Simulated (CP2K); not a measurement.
# NEXAFS of urea monohydrate from linear-response TDDFT, part 2 of 3

Wanted: line positions and strengths at the N K and O K edges of urea monohydrate.

CP2K 2026.2; core excitations of urea monohydrate by linear-response TDDFT with core-valence separation.

So far. Step 2 (Relaxing the start structure): The optimisation converged. Bond lengths (Å): N1–C2 1.384, C2–N3 1.375, C2–O4 1.245, N–H 1.014 to 1.021, O–H 0.969 to 0.992. Step 4 (GW2X correction, N K edge): Against PBEh(45%) in aug-cc-pVDZ, the leading lines move by +5.67 eV (N1, to 404.50) and +5.58 eV (N3, to 403.79).

**5. O K edge, PBEh(45%), aug-cc-pVDZ**

Level of this step: core excitations by linear-response TDDFT with core-valence separation, all-electron GAPW, PBEh(45%) (CP2K).

These atoms are excited: O4 (bonded to C, takes 1 H bond) and O5 (bonded to 2 H, gives 1 H bond, takes 1).

run.inp reads:

```
&GLOBAL
  PROJECT mol
  RUN_TYPE ENERGY
  PRINT_LEVEL LOW
  PREFERRED_DIAG_LIBRARY SCALAPACK
&END GLOBAL
&FORCE_EVAL
  &DFT
    BASIS_SET_FILE_NAME EMSL_BASIS_SETS
    POTENTIAL_FILE_NAME POTENTIAL
    AUTO_BASIS RI_XAS MEDIUM
    CHARGE 0
    &MGRID
      CUTOFF 300
      REL_CUTOFF 50
      NGRIDS 5
    &END MGRID
    &QS
      METHOD GAPW
    &END QS
    &POISSON
      PERIODIC NONE
      PSOLVER WAVELET
    &END POISSON
    &SCF
      SCF_GUESS RESTART
      EPS_SCF 1.0E-07
      MAX_SCF 60
    &END SCF
    &XC
      &XC_FUNCTIONAL
        &HYB_GGA_XC_PBEH
          _BETA 0.45
        &END HYB_GGA_XC_PBEH
      &END XC_FUNCTIONAL
      &HF
        FRACTION 0.45
        &MEMORY
          MAX_MEMORY 4800
        &END MEMORY
      &END HF
    &END XC
    &XAS_TDP
      &DONOR_STATES
        DEFINE_EXCITED BY_INDEX
        ATOM_LIST 4 5
        STATE_TYPES 1s 1s
        N_SEARCH 5
        LOCALIZE
      &END DONOR_STATES
      TAMM_DANCOFF T
      N_EXCITED 24
      GRID O 150 200
      &KERNEL
        RI_REGION 3
        &XC_FUNCTIONAL
          &HYB_GGA_XC_PBEH
            _BETA 0.45
          &END HYB_GGA_XC_PBEH
        &END XC_FUNCTIONAL
        &EXACT_EXCHANGE
          FRACTION 0.45
        &END EXACT_EXCHANGE
      &END KERNEL
    &END XAS_TDP
    &LOCALIZE
    &END LOCALIZE
  &END DFT
  &SUBSYS
    &CELL
      ABC 14 14 14
      PERIODIC NONE
    &END CELL
    &TOPOLOGY
      &CENTER_COORDINATES
      &END CENTER_COORDINATES
    &END TOPOLOGY
    &COORD
      N     0.393118    1.132669    1.677351
      C     0.115941    0.489651    0.483497
      N     0.662560   -0.763597    0.340465
      O    -0.591726    1.027499   -0.387572
      O    -0.944800   -1.106902   -2.069796
      H     1.240161    0.888832    2.181680
      H     0.166935    2.121936    1.670313
      H     0.898114   -1.286202    1.176949
      H     0.303304   -1.304435   -0.447242
      H    -0.964306   -0.206173   -1.653988
      H    -1.279302   -0.993278   -2.971657
    &END COORD
    &KIND N
      BASIS_SET aug-cc-pVDZ
      POTENTIAL ALL
    &END KIND
    &KIND C
      BASIS_SET aug-cc-pVDZ
      POTENTIAL ALL
    &END KIND
    &KIND O
      BASIS_SET aug-cc-pVDZ
      POTENTIAL ALL
    &END KIND
    &KIND H
      BASIS_SET aug-cc-pVDZ
      POTENTIAL ALL
    &END KIND
  &END SUBSYS
&END FORCE_EVAL
```

Started as:

```
> OMP_NUM_THREADS=2 cp2k.psmp -i run.inp -o run.out
```

Numbers of over 12 decimals in the logs are rounded to 6 here.

The program printed:

```text
 [... SCF ...]
 Total energy:                                              -301.446240
 [...]
  # Start of calculations for donor state of type 1s for atom   4 of kind O
    The following localized MO(s) have been associated with the donor state(s)
    based on the overlap with the components of a minimal STO basis:
                                             Spin   MO index     overlap(sum)
                                                1          2          0.99633
[...]
Mulliken population analysis retricted to the associated MO(s) yields:
                                                  Spin  MO index     charge
                                                     1         1      0.998
    Calculations done:
    First singlet XAS excitation energy (eV):                529.736746
  !===========================================================================!
  !     End of TDDFPT driven X-rays absorption spectroscopy calculations      !
  !===========================================================================!
 ENERGY| Total FORCE_EVAL ( QS ) energy [hartree]           -301.446240
```

It took 23 s on 2 threads of Arm Neoverse V1, shared host; peak memory 1.9 GiB; 38 s of CPU time.

169 basis functions. The leading line of an atom is its first one with 35 % of the strongest within 2.5 eV of its lowest line over the strength cut. The first lines with a strength over 0.0015, states within 0.01 eV together:

| atom | energy (eV) | states | strength, one atom |
| --- | --- | --- | --- |
| O4 (bonded to C, takes 1 H bond) | 528.40 | 1 | 0.0316 |
|  | 531.22 | 1 | 0.0024 |
|  | 531.34 | 1 | 0.0027 |
|  | 533.19 | 1 | 0.0016 |
|  | 533.48 | 1 | 0.0043 |
|  | 534.06 | 1 | 0.0044 |
|  | 534.36 | 1 | 0.0090 |
| O5 (bonded to 2 H, gives 1 H bond, takes 1) | 529.74 | 1 | 0.0135 |
|  | 531.07 | 1 | 0.0034 |
|  | 531.62 | 1 | 0.0037 |
|  | 531.88 | 1 | 0.0063 |
|  | 532.12 | 1 | 0.0054 |
|  | 532.34 | 1 | 0.0037 |
|  | 532.72 | 1 | 0.0048 |

On this uncorrected scale the thresholds (GW2X ionisation energy less its shift, from the run below) lie at O4 532.3 and O5 532.4 eV; lines above them are discretised continuum.

Broadened with Gaussians of full width 0.5 eV, alike atoms added (oscillator strength per eV; rows of zeros left out):

| E (eV) | sum | O4 | O5 |
| --- | --- | --- | --- |
| 527.75 | 0.001 | 0.001 | 0.000 |
| 528.00 | 0.010 | 0.010 | 0.000 |
| 528.25 | 0.046 | 0.046 | 0.000 |
| 528.50 | 0.053 | 0.053 | 0.000 |
| 528.75 | 0.015 | 0.015 | 0.000 |
| 529.00 | 0.001 | 0.001 | 0.000 |
| 529.25 | 0.002 | 0.000 | 0.002 |
| 529.50 | 0.014 | 0.000 | 0.014 |
| 529.75 | 0.025 | 0.000 | 0.025 |
| 530.00 | 0.012 | 0.000 | 0.012 |
| 530.25 | 0.002 | 0.000 | 0.001 |
| 530.50 | 0.001 | 0.000 | 0.000 |
| 530.75 | 0.003 | 0.001 | 0.002 |
| 531.00 | 0.010 | 0.004 | 0.006 |
| 531.25 | 0.015 | 0.009 | 0.006 |
| 531.50 | 0.015 | 0.006 | 0.009 |
| 531.75 | 0.020 | 0.002 | 0.018 |
| 532.00 | 0.025 | 0.003 | 0.022 |
| 532.25 | 0.022 | 0.004 | 0.018 |
| 532.50 | 0.017 | 0.003 | 0.015 |
| 532.75 | 0.021 | 0.002 | 0.018 |
| 533.00 | 0.020 | 0.004 | 0.016 |
| 533.25 | 0.022 | 0.008 | 0.014 |
| 533.50 | 0.031 | 0.010 | 0.021 |
| 533.75 | 0.040 | 0.009 | 0.031 |
| 534.00 | 0.051 | 0.017 | 0.034 |
| 534.25 | 0.051 | 0.023 | 0.027 |
| 534.50 | 0.033 | 0.016 | 0.017 |
| 534.75 | 0.013 | 0.004 | 0.009 |
| 535.00 | 0.008 | 0.001 | 0.007 |
| 535.25 | 0.010 | 0.002 | 0.009 |
| 535.50 | 0.016 | 0.006 | 0.010 |
| 535.75 | 0.021 | 0.012 | 0.009 |
| 536.00 | 0.027 | 0.024 | 0.003 |
| 536.25 | 0.029 | 0.028 | 0.000 |

**6. GW2X correction, O K edge**

Changed: GW2X switched on. The orbitals of the earlier run with this functional and basis are copied in, so most of the SCF is skipped.

Changes to run.inp since step 5:

```diff
@@ -64,2 +64,4 @@
       &END KERNEL
+      &GW2X
+      &END GW2X
     &END XAS_TDP
```

The program printed:

```text
 [... SCF ...]
 Total energy:                                              -301.446240
 [...]
  # Start of calculations for donor state of type 1s for atom   4 of kind O
    The following localized MO(s) have been associated with the donor state(s)
    based on the overlap with the components of a minimal STO basis:
                                             Spin   MO index     overlap(sum)
                                                1          2          0.99633
[...]
4                        0.000022
      Final GW2X shift for this donor MO (eV):   5.831545
    Calculations done:
    First singlet XAS excitation energy (eV):                535.568291
    Ionization potentials for XPS (GW2X):                    538.242709
  !===========================================================================!
  !     End of TDDFPT driven X-rays absorption spectroscopy calculations      !
  !===========================================================================!
 ENERGY| Total FORCE_EVAL ( QS ) energy [hartree]           -300.065922
```

Wall time 25 s (2 threads); peak memory 2 GiB; 42 s of CPU time.

The closing ENERGY line (-300.066 Ha) differs from the SCF total energy (-301.446 Ha); it is printed after the GW2X step and isn't used here.

Against PBEh(45%) in aug-cc-pVDZ, the leading lines move by +4.71 eV (O4, to 533.11) and +5.83 eV (O5, to 535.57).

| atom | GW2X shift (eV) | core ionisation energy (eV) | leading line (eV) | term value (eV) |
| --- | --- | --- | --- | --- |
| O4 | 4.71 | 537.01 | 533.11 | 3.90 |
| O5 | 5.83 | 538.24 | 535.57 | 2.67 |

**7. Another functional, N K edge**

Changed: functional from PBEh(45%) to PBE.

run.inp reads:

```
&GLOBAL
  PROJECT mol
  RUN_TYPE ENERGY
  PRINT_LEVEL LOW
  PREFERRED_DIAG_LIBRARY SCALAPACK
&END GLOBAL
&FORCE_EVAL
  &DFT
    BASIS_SET_FILE_NAME EMSL_BASIS_SETS
    POTENTIAL_FILE_NAME POTENTIAL
    AUTO_BASIS RI_XAS MEDIUM
    CHARGE 0
    &MGRID
      CUTOFF 300
      REL_CUTOFF 50
      NGRIDS 5
    &END MGRID
    &QS
      METHOD GAPW
    &END QS
    &POISSON
      PERIODIC NONE
      PSOLVER WAVELET
    &END POISSON
    &SCF
      SCF_GUESS ATOMIC
      EPS_SCF 1.0E-07
      MAX_SCF 60
    &END SCF
    &XC
      &XC_FUNCTIONAL
        &PBE
        &END PBE
      &END XC_FUNCTIONAL
    &END XC
    &XAS_TDP
      &DONOR_STATES
        DEFINE_EXCITED BY_INDEX
        ATOM_LIST 1 3
        STATE_TYPES 1s 1s
        N_SEARCH 5
        LOCALIZE
      &END DONOR_STATES
      TAMM_DANCOFF T
      N_EXCITED 24
      GRID N 150 200
      &KERNEL
        RI_REGION 3
        &XC_FUNCTIONAL
          &PBE
          &END PBE
        &END XC_FUNCTIONAL
      &END KERNEL
    &END XAS_TDP
    &LOCALIZE
    &END LOCALIZE
  &END DFT
  &SUBSYS
    &CELL
      ABC 14 14 14
      PERIODIC NONE
    &END CELL
    &TOPOLOGY
      &CENTER_COORDINATES
      &END CENTER_COORDINATES
    &END TOPOLOGY
    &COORD
      N     0.393118    1.132669    1.677351
      C     0.115941    0.489651    0.483497
      N     0.662560   -0.763597    0.340465
      O    -0.591726    1.027499   -0.387572
      O    -0.944800   -1.106902   -2.069796
      H     1.240161    0.888832    2.181680
      H     0.166935    2.121936    1.670313
      H     0.898114   -1.286202    1.176949
      H     0.303304   -1.304435   -0.447242
      H    -0.964306   -0.206173   -1.653988
      H    -1.279302   -0.993278   -2.971657
    &END COORD
    &KIND N
      BASIS_SET aug-cc-pVDZ
      POTENTIAL ALL
    &END KIND
    &KIND C
      BASIS_SET aug-cc-pVDZ
      POTENTIAL ALL
    &END KIND
    &KIND O
      BASIS_SET aug-cc-pVDZ
      POTENTIAL ALL
    &END KIND
    &KIND H
      BASIS_SET aug-cc-pVDZ
      POTENTIAL ALL
    &END KIND
  &END SUBSYS
&END FORCE_EVAL
```

The program printed:

```text
 [... SCF ...]
 Total energy:                                              -301.434067
 [...]
  # Start of calculations for donor state of type 1s for atom   1 of kind N
    The following localized MO(s) have been associated with the donor state(s)
    based on the overlap with the components of a minimal STO basis:
                                             Spin   MO index     overlap(sum)
                                                1          3          0.99084
[...]
Mulliken population analysis retricted to the associated MO(s) yields:
                                                  Spin  MO index     charge
                                                     1         4      0.992
    Calculations done:
    First singlet XAS excitation energy (eV):                380.664710
  !===========================================================================!
  !     End of TDDFPT driven X-rays absorption spectroscopy calculations      !
  !===========================================================================!
 ENERGY| Total FORCE_EVAL ( QS ) energy [hartree]           -301.434067
```

Run time: 55 s. Hardware: 2 threads; peak memory 1.4 GiB; 86 s of CPU time.

Against PBEh(45%) in aug-cc-pVDZ, the leading line moves by -16.96 eV, to 381.25 eV; the strength of N3's goes from 0.0108 to 0.0028, so the two may not be the same state. For N1 the rule picks another line of the list in the two runs, so no shift is given. The next line of N3 over the strength cut lies 0.21 eV higher, against 0.32.

**8. Another basis, N K edge**

Changed: basis from aug-cc-pVDZ to pc-1.

run.inp reads:

```
&GLOBAL
  PROJECT mol
  RUN_TYPE ENERGY
  PRINT_LEVEL LOW
  PREFERRED_DIAG_LIBRARY SCALAPACK
&END GLOBAL
&FORCE_EVAL
  &DFT
    BASIS_SET_FILE_NAME EMSL_BASIS_SETS
    POTENTIAL_FILE_NAME POTENTIAL
    AUTO_BASIS RI_XAS MEDIUM
    CHARGE 0
    &MGRID
      CUTOFF 300
      REL_CUTOFF 50
      NGRIDS 5
    &END MGRID
    &QS
      METHOD GAPW
    &END QS
    &POISSON
      PERIODIC NONE
      PSOLVER WAVELET
    &END POISSON
    &SCF
      SCF_GUESS ATOMIC
      EPS_SCF 1.0E-07
      MAX_SCF 60
    &END SCF
    &XC
      &XC_FUNCTIONAL
        &HYB_GGA_XC_PBEH
          _BETA 0.45
        &END HYB_GGA_XC_PBEH
      &END XC_FUNCTIONAL
      &HF
        FRACTION 0.45
        &MEMORY
          MAX_MEMORY 4800
        &END MEMORY
      &END HF
    &END XC
    &XAS_TDP
      &DONOR_STATES
        DEFINE_EXCITED BY_INDEX
        ATOM_LIST 1 3
        STATE_TYPES 1s 1s
        N_SEARCH 5
        LOCALIZE
      &END DONOR_STATES
      TAMM_DANCOFF T
      N_EXCITED 24
      GRID N 150 200
      &KERNEL
        RI_REGION 3
        &XC_FUNCTIONAL
          &HYB_GGA_XC_PBEH
            _BETA 0.45
          &END HYB_GGA_XC_PBEH
        &END XC_FUNCTIONAL
        &EXACT_EXCHANGE
          FRACTION 0.45
        &END EXACT_EXCHANGE
      &END KERNEL
    &END XAS_TDP
    &LOCALIZE
    &END LOCALIZE
  &END DFT
  &SUBSYS
    &CELL
      ABC 14 14 14
      PERIODIC NONE
    &END CELL
    &TOPOLOGY
      &CENTER_COORDINATES
      &END CENTER_COORDINATES
    &END TOPOLOGY
    &COORD
      N     0.393118    1.132669    1.677351
      C     0.115941    0.489651    0.483497
      N     0.662560   -0.763597    0.340465
      O    -0.591726    1.027499   -0.387572
      O    -0.944800   -1.106902   -2.069796
      H     1.240161    0.888832    2.181680
      H     0.166935    2.121936    1.670313
      H     0.898114   -1.286202    1.176949
      H     0.303304   -1.304435   -0.447242
      H    -0.964306   -0.206173   -1.653988
      H    -1.279302   -0.993278   -2.971657
    &END COORD
    &KIND N
      BASIS_SET pc-1
      POTENTIAL ALL
    &END KIND
    &KIND C
      BASIS_SET pc-1
      POTENTIAL ALL
    &END KIND
    &KIND O
      BASIS_SET pc-1
      POTENTIAL ALL
    &END KIND
    &KIND H
      BASIS_SET pc-1
      POTENTIAL ALL
    &END KIND
  &END SUBSYS
&END FORCE_EVAL
```

The program printed:

```text
 [... SCF ...]
 Total energy:                                              -301.329284
 [...]
  # Start of calculations for donor state of type 1s for atom   1 of kind N
    The following localized MO(s) have been associated with the donor state(s)
    based on the overlap with the components of a minimal STO basis:
                                             Spin   MO index     overlap(sum)
                                                1          3          0.99857
[...]
Mulliken population analysis retricted to the associated MO(s) yields:
                                                  Spin  MO index     charge
                                                     1         4      0.999
    Calculations done:
    First singlet XAS excitation energy (eV):                398.073651
  !===========================================================================!
  !     End of TDDFPT driven X-rays absorption spectroscopy calculations      !
  !===========================================================================!
 ENERGY| Total FORCE_EVAL ( QS ) energy [hartree]           -301.329284
```

Elapsed: 48 s, on 2 threads; peak memory 1.5 GiB.

Against PBEh(45%) in aug-cc-pVDZ, the leading lines move by -0.22 eV (N1, to 398.61) and -0.14 eV (N3, to 398.07); the strength of N1's goes from 0.0132 to 0.0182. The next line of N1 over the strength cut lies 0.62 eV higher, against 0.43.

| atom | energy (eV) | states | strength, one atom |
| --- | --- | --- | --- |
| N1 (bonded to C and 2 H) | 398.17 | 1 | 0.0125 |
|  | 398.61 | 1 | 0.0182 |
|  | 399.23 | 1 | 0.0365 |
|  | 401.21 | 1 | 0.0039 |
| N3 (bonded to C and 2 H, gives 1 H bond) | 398.07 | 1 | 0.0146 |
|  | 398.38 | 1 | 0.0208 |
|  | 400.17 | 1 | 0.0268 |
|  | 400.77 | 1 | 0.0064 |

(Continued in part 3 of 3.)

[Banner, clock and machine lines of the logs are left out without a mark of their own.]

[Logs are printed without paths, hosts, clocks, repeated set-up lines and the standing remarks that a program may print on its own settings, such as how far it seeks lower states.]

[Hosts, paths, dates, database ids (printed as entryN), source tags and the programs' standing remarks are cut or masked in the printed files.]
